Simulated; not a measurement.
# Fluorite-type ZrO2, displaced supercell (96 atoms): from LDA to hybrid functionals, part 2 of 3

What does exact exchange change in fluorite-type ZrO2, displaced supercell (96 atoms)?

Kohn-Sham DFT, PBE, PAW (set soft_2), plane waves.

The cell: 32 Zr and 64 O. The Brillouin zone is sampled at Γ only, in a cell whose shortest periodic width is 10 Å.

So far. Step 3 (Functional HSE06): Forces differ from the reference by 109 meV/Å r.m.s., 6.7 % of their size; the pressure by -6.7 GPa and the gap by +1.4 eV. It took 6.2 min and 20 cycles; the reference's time can't be set against it, since the two runs asked for unlike analyses.

## 4. Functional r2SCAN (500 eV)

The meta-GGA r2SCAN uses the kinetic energy density as well as the density and its gradient. Besides, the cutoff goes from 420 to 500 eV.

This step: Kohn-Sham DFT, r2SCAN, PAW (set soft_2), plane waves.

Contents of input.yaml:

```yaml
crystal:
  lattice:
    - [10.14, 0.0, 0.0]
    - [0.0, 10.14, 0.0]
    - [0.0, 0.0, 10.14]
  atoms:
    [... the 96 atom lines of step 2 ...]
kpoints:
  mp_grid: { grid: [1, 1, 1] }
hamiltonian:
  xc: r2scan
scf:
  occupations: { method: fermi_dirac, width: 0.025 }
output:
  forces: true
  stress: true
  populations: true
  dos:
    method: { smearing: { sigma: 0.08 } }
    de: 0.1
    projected: { site_lists: { O: [O], Zr: [Zr] } }
  eigenvalues: true
```

Run with:

```sh
dft run input.yaml --threads 4 --pin off --max-ram 8192MiB --backend cpu --events-out ev --progress --plain --runs-dir out
```

Numbers of over 12 decimals in the logs are rounded to 6 here.

The log of the run:

```text
[...]
Crystal: 96 atoms, lattice volume = 1042.591 Å³
Basis set: ecut = 500 eV, 26529 PW (Γ), exchange–correlation on 300×300×300 points (64 copies of the dense FFT grid, shifted against one another)
Bands: 480, of which v1, the nominal top of the filled ones, is band 384 counted from 1 (383 counted from 0)
Symmetry: 1 space group operations
[...]
k-points: 1
[...]
SCF iter   1: F=—  HF=-170796.316078 eV  |F-HF|=—  |Δ(HF+E_count)|=         —  Δρ=1.81e-2  dr2=4.28e0  dr2_τ=7.14e0  ethr=1.77e-3  ⟨swp⟩=6.0  Hψ=1618  notcnv=0  defer=57
[...]
SCF iter   8: F=—  HF=-170798.451025 eV  |F-HF|=—  |Δ(HF+E_count)|=   8.18e-7  Δρ=7.21e-6  dr2=4.96e-7  dr2_τ=5.02e-8  ethr=7.25e-10  ⟨swp⟩=2.0  Hψ=646  notcnv=0  defer=90
SCF iter   9: F=-170798.451025 eV  HF=-170798.451025 eV  |F-HF|=6.55e-8  |Δ(HF+E_count)|=   7.49e-8  Δρ=3.26e-6  dr2=9.52e-8  dr2_τ=1.34e-8  ethr=1.30e-11  ⟨swp⟩=13.0  Hψ=2262  notcnv=0
SCF 1 converged in 9 iterations: F = -170798.451025 eV  dr2 = 9.52e-8
[...]
SCF converged after 9 iterations
Free energy (F): -170798.451025 eV
[...]
Internal energy: -170798.451025 eV  (E = F + TS)
E sigma→0 (E₀):  -170798.451025 eV
Fermi energy:    14.096833 eV
[...]
Σ components = -170798.451025   (vs F -170798.451025, Δ=0.00e0)
--- Forces (eV/Å), atoms counted from 1 ---
  atom   1  Zr    -0.38478813    -2.89076588     0.56670766
  atom   2  O      2.11487893     0.84298678     0.38828863
  atom   3  O     -0.16908173     1.20214830     1.98139873
  atom   4  Zr    -3.70647499     1.29936102    -0.68438847
[...]
atom  96  O     -1.52106135    -1.65040374    -1.02109372
  max |Σ_I F_I| component: 7.29e-5 eV/Å
--- Stress (GPa, compression-positive) ---
       12.364091       0.971381       1.701791
        0.971381      11.877815      -0.631588
        1.701790      -0.631587      12.211123
  P = ⅓ Tr σ = 12.1510 GPa (121.510 kbar)
--- Band table (eV) ---
[...]
--- Löwdin populations: 96 sites ---
  site symbol       q [e]
     0     Zr     10.4832
     1      O      6.6874
     2      O      6.6786
[...]
95      O      6.7033
  spilling = 0.004567 (of n_electrons = 768.000000)
```

It took 43 s on 4 threads of Arm Neoverse V2, shared host; peak memory 3.1 GiB; 2.8 min of CPU time.

Forces differ from the reference by 83 meV/Å r.m.s., 5.1 % of their size; the pressure by -3.6 GPa and the gap by +0.38 eV. It took 43 s and 9 cycles; the reference's time can't be set against it, since the two runs asked for unlike analyses.

## 5. Functional LDA

LDA has no gradient correction and tends to overbind.

This step: Kohn-Sham DFT, LDA, PAW (set soft_2), plane waves.

Changes to input.yaml since step 4:

```diff
@@ -10,3 +10,3 @@
 hamiltonian:
-  xc: r2scan
+  xc: lda
 scf:
```

The log of the run:

```text
[...]
Crystal: 96 atoms, lattice volume = 1042.591 Å³
Basis set: ecut = 420 eV, 20341 PW (Γ)
Bands: 480, of which v1, the nominal top of the filled ones, is band 384 counted from 1 (383 counted from 0)
Symmetry: 1 space group operations
[...]
k-points: 1
[...]
SCF iter   1: F=—  HF=-166175.514483 eV  |F-HF|=—  |Δ(HF+E_count)|=         —  Δρ=1.49e-2  dr2=2.04e0  ethr=1.77e-3  ⟨swp⟩=6.0  Hψ=1766  notcnv=0  defer=48
[...]
SCF iter   9: F=—  HF=-166175.008783 eV  |F-HF|=—  |Δ(HF+E_count)|=   3.05e-7  Δρ=4.97e-6  dr2=2.11e-7  ethr=1.30e-11  ⟨swp⟩=13.0  Hψ=2376  notcnv=0
SCF iter  10: F=-166175.008783 eV  HF=-166175.008783 eV  |F-HF|=4.66e-10  |Δ(HF+E_count)|=   3.31e-8  Δρ=1.09e-6  dr2=9.04e-9  ethr=1.30e-11  ⟨swp⟩=4.0  Hψ=1144  notcnv=0
SCF 1 converged in 10 iterations: F = -166175.008783 eV  dr2 = 9.04e-9
[...]
SCF converged after 10 iterations
Free energy (F): -166175.008783 eV
[...]
Internal energy: -166175.008783 eV  (E = F + TS)
E sigma→0 (E₀):  -166175.008783 eV
Fermi energy:    13.736183 eV
[...]
Σ components = -166175.008783   (vs F -166175.008783, Δ=0.00e0)
--- Forces (eV/Å), atoms counted from 1 ---
  atom   1  Zr    -0.35531023    -2.57438316     0.55589519
  atom   2  O      1.88537463     0.80312378     0.35567569
  atom   3  O     -0.16028794     1.06912343     1.83157362
  atom   4  Zr    -3.33258625     1.17259501    -0.71855055
[...]
atom  96  O     -1.43137534    -1.51084603    -0.92121743
  max |Σ_I F_I| component: 5.32e-5 eV/Å
--- Stress (GPa, compression-positive) ---
        2.552640       0.924018       1.564055
        0.924018       2.030525      -0.609826
        1.564055      -0.609826       2.378644
  P = ⅓ Tr σ = 2.3206 GPa (23.206 kbar)
--- Band table (eV) ---
[...]
--- Löwdin populations: 96 sites ---
  site symbol       q [e]
     0     Zr     10.6185
     1      O      6.6192
     2      O      6.6114
[...]
95      O      6.6347
  spilling = 0.004602 (of n_electrons = 768.000000)
```

The job ended after 23 s (4 threads; peak memory 1.5 GiB; 88 s of CPU time).

Forces differ from the reference by 89 meV/Å r.m.s., 5.4 % of their size; the pressure by -13 GPa and the gap by -0.099 eV.

## 6. Functional PBE0

PBE0 mixes in a quarter of exact exchange at all ranges.

This step: Kohn-Sham DFT, PBE0, PAW (set soft_2), plane waves.

Changes to input.yaml since step 5:

```diff
@@ -10,3 +10,3 @@
 hamiltonian:
-  xc: lda
+  xc: pbe0
 scf:
```

The log of the run:

```text
[...]
Crystal: 96 atoms, lattice volume = 1042.591 Å³
Basis set: ecut = 420 eV, 20341 PW (Γ), exchange–correlation on 144×144×144 points (8 copies of the dense FFT grid, shifted against one another)
Bands: 480, of which v1, the nominal top of the filled ones, is band 384 counted from 1 (383 counted from 0)
Symmetry: 1 space group operations
[...]
k-points: 1
[...]
SCF iter   1: F=—  HF=-170342.895596 eV  |F-HF|=—  |Δ(HF+E_count)|=         —  Δρ=5.53e-3  dr2=3.57e-1  ethr=1.77e-3  ⟨swp⟩=6.0  Hψ=2128  notcnv=0
[...]
SCF iter   4: F=—  HF=-170342.852288 eV  |F-HF|=—  |Δ(HF+E_count)|=   4.41e-5  Δρ=8.26e-4  dr2=5.73e-3  ethr=2.60e-6  ⟨swp⟩=7.0  Hψ=1176  notcnv=0  defer=3
SCF iter   5: F=-170342.852548 eV  HF=-170342.852683 eV  |F-HF|=1.35e-4  |Δ(HF+E_count)|=   3.95e-4  Δρ=3.21e-4  dr2=6.80e-4  ethr=7.46e-7  ⟨swp⟩=6.0  Hψ=1007  notcnv=0  defer=1
SCF 1 stopped early in 5 iterations: F = -170342.852548 eV  dr2 = 6.80e-4
[...]
Frozen-core exchange: fock
SCF iter   1: F=—  HF=-170410.888955 eV  |F-HF|=—  |Δ(HF+E_count)|=         —  Δρ=1.40e-2  dr2=3.31e0  ethr=8.86e-7  ⟨swp⟩=7.0  Hψ=2418  notcnv=0
[...]
SCF iter   6: F=—  HF=-170410.354525 eV  |F-HF|=—  |Δ(HF+E_count)|=   9.97e-3  Δρ=5.58e-4  dr2=5.59e-3  ethr=8.86e-7  ⟨swp⟩=5.0  Hψ=1453  notcnv=0
SCF iter   7: F=-170410.353255 eV  HF=-170410.353328 eV  |F-HF|=7.34e-5  |Δ(HF+E_count)|=   1.20e-3  Δρ=1.35e-4  dr2=2.31e-4  ethr=6.16e-7  ⟨swp⟩=4.0  Hψ=1013  notcnv=0
SCF 2 stopped early in 7 iterations: F = -170410.353255 eV  dr2 = 2.31e-4
[...]
hybrid outer 1: dexx = +7.113e-1 eV, tail = 7.67e-4 eV
Frozen-core exchange: fock
SCF iter   1: F=—  HF=-170410.352223 eV  |F-HF|=—  |Δ(HF+E_count)|=         —  Δρ=1.94e-4  dr2=3.50e-4  ethr=5.00e-7  ⟨swp⟩=6.0  Hψ=1317  notcnv=0
[...]
SCF iter   7: F=—  HF=-170410.352173 eV  |F-HF|=—  |Δ(HF+E_count)|=   1.44e-7  Δρ=1.42e-6  dr2=1.89e-8  ethr=4.45e-12 (applied; sched 2.10e-12)  ⟨swp⟩=8.0  Hψ=1293  notcnv=0  defer=5
SCF iter   8: F=-170410.352173 eV  HF=-170410.352173 eV  |F-HF|=5.82e-10  |Δ(HF+E_count)|=   5.82e-9  Δρ=4.55e-7  dr2=3.36e-9  ethr=4.35e-12 (applied; sched 2.10e-12)  ⟨swp⟩=3.0  Hψ=870  notcnv=0  defer=1
SCF 3 converged in 8 iterations: F = -170410.352173 eV  dr2 = 3.36e-9
[...]
Free energy (F): -170410.352175 eV
Frozen-core exchange: fock
[...]
Internal energy: -170410.352175 eV  (E = F + TS)
E sigma→0 (E₀):  -170410.352175 eV
Fermi energy:    13.940730 eV
[...]
Σ components = -170410.352175   (vs F -170410.352175, Δ=0.00e0)
--- Forces (eV/Å), atoms counted from 1 ---
  atom   1  Zr    -0.35445451    -2.81189282     0.49039778
  atom   2  O      2.07977770     0.92373446     0.38683424
  atom   3  O     -0.22892210     1.15368502     2.03146925
  atom   4  Zr    -3.74844239     1.25259399    -0.73458671
[...]
atom  96  O     -1.58073748    -1.64967040    -1.04508292
  max |Σ_I F_I| component: 3.31e-4 eV/Å
--- Stress (GPa, compression-positive) ---
        9.442815       0.954759       1.593291
        0.954759       8.902291      -0.634499
        1.593291      -0.634499       9.255394
  P = ⅓ Tr σ = 9.2002 GPa (92.002 kbar)
--- Band table (eV) ---
[...]
--- Löwdin populations: 96 sites ---
  site symbol       q [e]
     0     Zr     10.4239
     1      O      6.7120
     2      O      6.7031
[...]
95      O      6.7282
  spilling = 0.005027 (of n_electrons = 768.000000)
```

Wall time 6.4 min (4 threads); peak memory 4.2 GiB; 25 min of CPU time.

Forces differ from the reference by 113 meV/Å r.m.s., 6.9 % of their size; the pressure by -6.5 GPa and the gap by +2.2 eV. It took 6.4 min and 20 cycles; the reference's time can't be set against it, since the two runs asked for unlike analyses.

## 7. Functional PBEsol

PBEsol restores the gradient expansion of exchange for slowly varying densities and usually gives shorter bonds in solids than PBE.

This step: Kohn-Sham DFT, PBEsol, PAW (set soft_2), plane waves.

Changes to input.yaml since step 6:

```diff
@@ -10,3 +10,3 @@
 hamiltonian:
-  xc: pbe0
+  xc: pbesol
 scf:
```

The log of the run:

```text
[...]
Crystal: 96 atoms, lattice volume = 1042.591 Å³
Basis set: ecut = 420 eV, 20341 PW (Γ), exchange–correlation on 144×144×144 points (8 copies of the dense FFT grid, shifted against one another)
Bands: 480, of which v1, the nominal top of the filled ones, is band 384 counted from 1 (383 counted from 0)
Symmetry: 1 space group operations
[...]
k-points: 1
[...]
SCF iter   1: F=—  HF=-168162.202573 eV  |F-HF|=—  |Δ(HF+E_count)|=         —  Δρ=1.47e-2  dr2=1.80e0  ethr=1.77e-3  ⟨swp⟩=6.0  Hψ=1767  notcnv=0  defer=50
[...]
SCF iter   9: F=—  HF=-168161.751650 eV  |F-HF|=—  |Δ(HF+E_count)|=   8.28e-7  Δρ=4.66e-6  dr2=1.94e-7  ethr=1.30e-11  ⟨swp⟩=13.0  Hψ=2378  notcnv=0
SCF iter  10: F=-168161.751650 eV  HF=-168161.751650 eV  |F-HF|=6.02e-9  |Δ(HF+E_count)|=   2.10e-9  Δρ=1.29e-6  dr2=1.34e-8  ethr=1.30e-11  ⟨swp⟩=4.0  Hψ=1142  notcnv=0
SCF 1 converged in 10 iterations: F = -168161.751650 eV  dr2 = 1.34e-8
[...]
SCF converged after 10 iterations
Free energy (F): -168161.751650 eV
[...]
Internal energy: -168161.751650 eV  (E = F + TS)
E sigma→0 (E₀):  -168161.751650 eV
Fermi energy:    13.983406 eV
[...]
Σ components = -168161.751650   (vs F -168161.751650, Δ=0.00e0)
--- Forces (eV/Å), atoms counted from 1 ---
  atom   1  Zr    -0.39493619    -2.66412142     0.58247483
  atom   2  O      1.95097084     0.77599439     0.36393452
  atom   3  O     -0.14128886     1.12399952     1.83511972
  atom   4  Zr    -3.36886759     1.21403254    -0.68071158
[...]
atom  96  O     -1.42273005    -1.53964749    -0.94256486
  max |Σ_I F_I| component: 2.79e-5 eV/Å
--- Stress (GPa, compression-positive) ---
        8.325379       0.941505       1.632930
        0.941505       7.838162      -0.611421
        1.632930      -0.611421       8.175657
  P = ⅓ Tr σ = 8.1131 GPa (81.131 kbar)
--- Band table (eV) ---
[...]
--- Löwdin populations: 96 sites ---
  site symbol       q [e]
     0     Zr     10.6054
     1      O      6.6258
     2      O      6.6172
[...]
95      O      6.6411
  spilling = 0.004612 (of n_electrons = 768.000000)
```

The job ended after 24 s (4 threads; peak memory 1.6 GiB).

Forces differ from the reference by 54 meV/Å r.m.s., 3.3 % of their size; the pressure by -7.6 GPa and the gap by -0.060 eV.

## 8. Functional B3LYP

B3LYP mixes in a fifth of exact exchange at all ranges, with LYP correlation.

This step: Kohn-Sham DFT, B3LYP, PAW (set soft_2), plane waves.

Changes to input.yaml since step 7:

```diff
@@ -10,3 +10,3 @@
 hamiltonian:
-  xc: pbesol
+  xc: b3lyp
 scf:
```

The log of the run:

```text
[...]
Crystal: 96 atoms, lattice volume = 1042.591 Å³
Basis set: ecut = 420 eV, 20341 PW (Γ), exchange–correlation on 144×144×144 points (8 copies of the dense FFT grid, shifted against one another)
Bands: 480, of which v1, the nominal top of the filled ones, is band 384 counted from 1 (383 counted from 0)
Symmetry: 1 space group operations
[...]
k-points: 1
[...]
SCF iter   1: F=—  HF=-170780.744513 eV  |F-HF|=—  |Δ(HF+E_count)|=         —  Δρ=2.53e-2  dr2=5.16e0  ethr=1.77e-3  ⟨swp⟩=6.0  Hψ=2120  notcnv=0
[...]
SCF iter   5: F=—  HF=-170779.425461 eV  |F-HF|=—  |Δ(HF+E_count)|=   3.34e-4  Δρ=6.07e-4  dr2=1.87e-3  ethr=1.77e-6  ⟨swp⟩=5.0  Hψ=1014  notcnv=0  defer=1
SCF iter   6: F=-170779.426345 eV  HF=-170779.426082 eV  |F-HF|=2.64e-4  |Δ(HF+E_count)|=   6.21e-4  Δρ=3.02e-4  dr2=3.30e-4  ethr=2.44e-7  ⟨swp⟩=5.0  Hψ=1072  notcnv=0  defer=1
SCF 1 stopped early in 6 iterations: F = -170779.426345 eV  dr2 = 3.30e-4
[...]
Frozen-core exchange: fock
SCF iter   1: F=—  HF=-170859.230285 eV  |F-HF|=—  |Δ(HF+E_count)|=         —  Δρ=1.24e-2  dr2=2.63e0  ethr=4.30e-7  ⟨swp⟩=7.0  Hψ=2612  notcnv=0
[...]
SCF iter   7: F=—  HF=-170858.699509 eV  |F-HF|=—  |Δ(HF+E_count)|=   1.26e-3  Δρ=1.56e-4  dr2=3.34e-4  ethr=4.30e-7  ⟨swp⟩=4.0  Hψ=1023  notcnv=0
SCF iter   8: F=-170858.699412 eV  HF=-170858.699441 eV  |F-HF|=2.86e-5  |Δ(HF+E_count)|=   6.81e-5  Δρ=5.21e-5  dr2=6.07e-5  ethr=3.99e-8  ⟨swp⟩=4.0  Hψ=1139  notcnv=0
SCF 2 stopped early in 8 iterations: F = -170858.699412 eV  dr2 = 6.07e-5
[...]
hybrid outer 1: dexx = +3.808e-1 eV, tail = 2.26e-4 eV
Frozen-core exchange: fock
SCF iter   1: F=—  HF=-170858.698503 eV  |F-HF|=—  |Δ(HF+E_count)|=         —  Δρ=5.95e-5  dr2=3.36e-5  ethr=1.47e-7  ⟨swp⟩=9.0  Hψ=1366  notcnv=0
[...]
SCF iter   7: F=—  HF=-170858.698504 eV  |F-HF|=—  |Δ(HF+E_count)|=   2.14e-7  Δρ=1.80e-6  dr2=3.29e-8  ethr=4.26e-12 (applied; sched 1.06e-12)  ⟨swp⟩=9.0  Hψ=1373  notcnv=0  defer=2
SCF iter   8: F=-170858.698504 eV  HF=-170858.698504 eV  |F-HF|=2.33e-10  |Δ(HF+E_count)|=   8.96e-9  Δρ=3.94e-7  dr2=2.39e-9  ethr=4.27e-12 (applied; sched 1.06e-12)  ⟨swp⟩=4.0  Hψ=923  notcnv=0
SCF 3 converged in 8 iterations: F = -170858.698504 eV  dr2 = 2.39e-9
[...]
Free energy (F): -170858.698504 eV
Frozen-core exchange: fock
[...]
Internal energy: -170858.698504 eV  (E = F + TS)
E sigma→0 (E₀):  -170858.698504 eV
Fermi energy:    14.165260 eV
[...]
Σ components = -170858.698504   (vs F -170858.698504, Δ=0.00e0)
--- Forces (eV/Å), atoms counted from 1 ---
  atom   1  Zr    -0.36576339    -3.01079689     0.55895599
  atom   2  O      2.18510452     0.90166657     0.39018249
  atom   3  O     -0.19516345     1.23217731     2.03629925
  atom   4  Zr    -3.88261777     1.32495590    -0.69757872
[...]
atom  96  O     -1.57512840    -1.70421564    -1.08118490
  max |Σ_I F_I| component: 1.78e-4 eV/Å
--- Stress (GPa, compression-positive) ---
       16.574634       0.973585       1.686432
        0.973585      16.103045      -0.650023
        1.686432      -0.650023      16.446948
  P = ⅓ Tr σ = 16.3749 GPa (163.749 kbar)
--- Band table (eV) ---
[...]
--- Löwdin populations: 96 sites ---
  site symbol       q [e]
     0     Zr     10.4265
     1      O      6.7147
     2      O      6.7061
[...]
95      O      6.7307
  spilling = 0.004664 (of n_electrons = 768.000000)
```

Run time: 6.3 min. Hardware: 4 threads; peak memory 4.2 GiB.

Forces differ from the reference by 139 meV/Å r.m.s., 8.5 % of their size; the pressure by +0.64 GPa and the gap by +1.8 eV. It took 6.3 min and 22 cycles; the reference's time can't be set against it, since the two runs asked for unlike analyses.

## 9. With scf.occupations.width = 0.3

Changed here: scf.occupations.width = 0.3.

This step: Kohn-Sham DFT, PBE, PAW (set soft_2), plane waves.

input.yaml, the sections that differ from step 8:

```yaml
hamiltonian:
  xc: pbe
scf:
  occupations: { method: fermi_dirac, width: 0.3 }
output:
  forces: true
  stress: true
  populations: true
  dos:
    method: { smearing: { sigma: 0.1 } }
    de: 0.1
    projected: { site_lists: { O: [O], Zr: [Zr] } }
  eigenvalues: true
# crystal, kpoints: as in step 8
```

The log of the run:

```text
band count auto-derived: 513 (N_el = 768.0; filled up to band 384; 480 by the electrons, moments and atoms)
[...]
Crystal: 96 atoms, lattice volume = 1042.591 Å³
Basis set: ecut = 420 eV, 20341 PW (Γ), exchange–correlation on 144×144×144 points (8 copies of the dense FFT grid, shifted against one another)
Bands: 513, of which v1, the nominal top of the filled ones, is band 384 counted from 1 (383 counted from 0)
Symmetry: 1 space group operations
[...]
k-points: 1
[...]
SCF iter   1: F=—  HF=-170342.982298 eV  |F-HF|=—  |Δ(HF+E_count)|=         —  Δρ=4.90e-3  dr2=2.71e-1  ethr=1.77e-3  ⟨swp⟩=5.0  Hψ=1956  notcnv=0
[...]
SCF iter  10: F=-170342.939006 eV  HF=-170342.939006 eV  |F-HF|=3.35e-9  |Δ(HF+E_count)|=   4.42e-9  Δρ=1.70e-6  dr2=2.64e-8  ethr=1.30e-11  ⟨swp⟩=2.0  Hψ=1585  notcnv=0
SCF 1 converged in 10 iterations: F = -170342.939006 eV  dr2 = 2.64e-8
[...]
SCF converged after 10 iterations
Free energy (F): -170342.939006 eV
[...]
Internal energy: -170342.403742 eV  (E = F + TS)
E sigma→0 (E₀):  -170342.671374 eV
Entropy (-TS):   -0.535264 eV (-5.576 meV/atom)
Fermi energy:    14.137080 eV
[...]
--- Forces (eV/Å), atoms counted from 1 ---
  atom   1  Zr    -0.40321465    -2.79510251     0.61036629
  atom   2  O      2.03802303     0.75590934     0.36621048
  atom   3  O     -0.10894061     1.19053328     1.84369093
  atom   4  Zr    -3.44605415     1.26560558    -0.63601541
  atom   5  O     -0.94104504    -0.40448585    -0.47094909
  atom   6  O     -1.41803269    -1.19318004    -2.37552397
  atom   7  Zr    -0.16481250    -0.32609504    -0.53060862
  atom   8  O     -2.38049877    -2.89285415     1.51333369
  atom   9  O      1.44336292    -3.92944536     0.35815407
  atom  10  Zr     0.24694173    -0.57140316    -0.82901807
  atom  11  O     -2.12179326     1.27380689    -2.61483215
  atom  12  O      2.19352725     1.67355387     0.55523641
  atom  13  Zr    -2.18939254    -1.57381712    -0.50166912
  atom  14  O      0.49097977     0.55256852    -1.41166119
[...]
atom  95  O      0.45564624    -0.51790149    -0.32389918
  atom  96  O     -1.41396190    -1.57562858    -0.95586150
  max |Σ_I F_I| component: 6.74e-5 eV/Å
--- Stress (GPa, compression-positive) ---
       15.990512       0.951393       1.704910
        0.951393      15.535930      -0.613164
        1.704910      -0.613164      15.858623
  P = ⅓ Tr σ = 15.7950 GPa (157.950 kbar)
--- Band table (eV) ---
[...]
--- Löwdin populations: 96 sites ---
  site symbol       q [e]
     0     Zr     10.5750
     1      O      6.6436
     2      O      6.6345
[...]
95      O      6.6586
  spilling = 0.004420 (of n_electrons = 768.000000)
```

Elapsed: 26 s, on 4 threads; peak memory 1.7 GiB.

Forces differ from the reference by 23 meV/Å r.m.s., 1.4 % of their size; the energy by -0.87 meV/atom, the pressure by +0.062 GPa and the gap by +0.052 eV.

## 10. What each setting buys

Differences are against the plane-wave reference (Kohn-Sham DFT, PBE, PAW (set soft_2), plane waves), whose r.m.s. force component is 1.63 eV/Å. Energies are set beside the reference only for runs with its functional, potentials and electron count. Times are for 4 threads of Arm Neoverse V2, shared host. The reference's time includes grids, which some other runs skip.

```tsv
run	Δ force, r.m.s. (meV/Å)	share of r.m.s. force (%)	Δ energy (meV/atom)	Δ pressure (GPa)	Δ gap (eV)	cycles	time	host memory (GiB)
reference	-	-	-	-	-	10	27 s	1.6
functional HSE06	109	6.71	-	-6.66	1.43	20	6.2 min	4.2
functional r2SCAN (500 eV)	82.7	5.07	-	-3.58	0.376	9	43 s	3.1
functional LDA	88.7	5.45	-	-13.4	-0.0989	10	23 s	1.5
functional PBE0	113	6.92	-	-6.53	2.19	20	6.4 min	4.2
functional PBEsol	54.1	3.32	-	-7.62	-0.0596	10	24 s	1.6
functional B3LYP	139	8.52	-	0.642	1.78	22	6.3 min	4.2
scf.occupations.width = 0.3	22.7	1.39	-0.868	0.0622	0.0524	10	26 s	1.7
```

(Part 2 of 3 ends here.)

[Logs are printed without paths, hosts, clocks, repeated set-up lines and the standing remarks that a program may print on its own settings, such as how far it seeks lower states.]

[Hosts, paths, dates, database ids (printed as entryN), source tags and the programs' standing remarks are cut or masked in the printed files.]
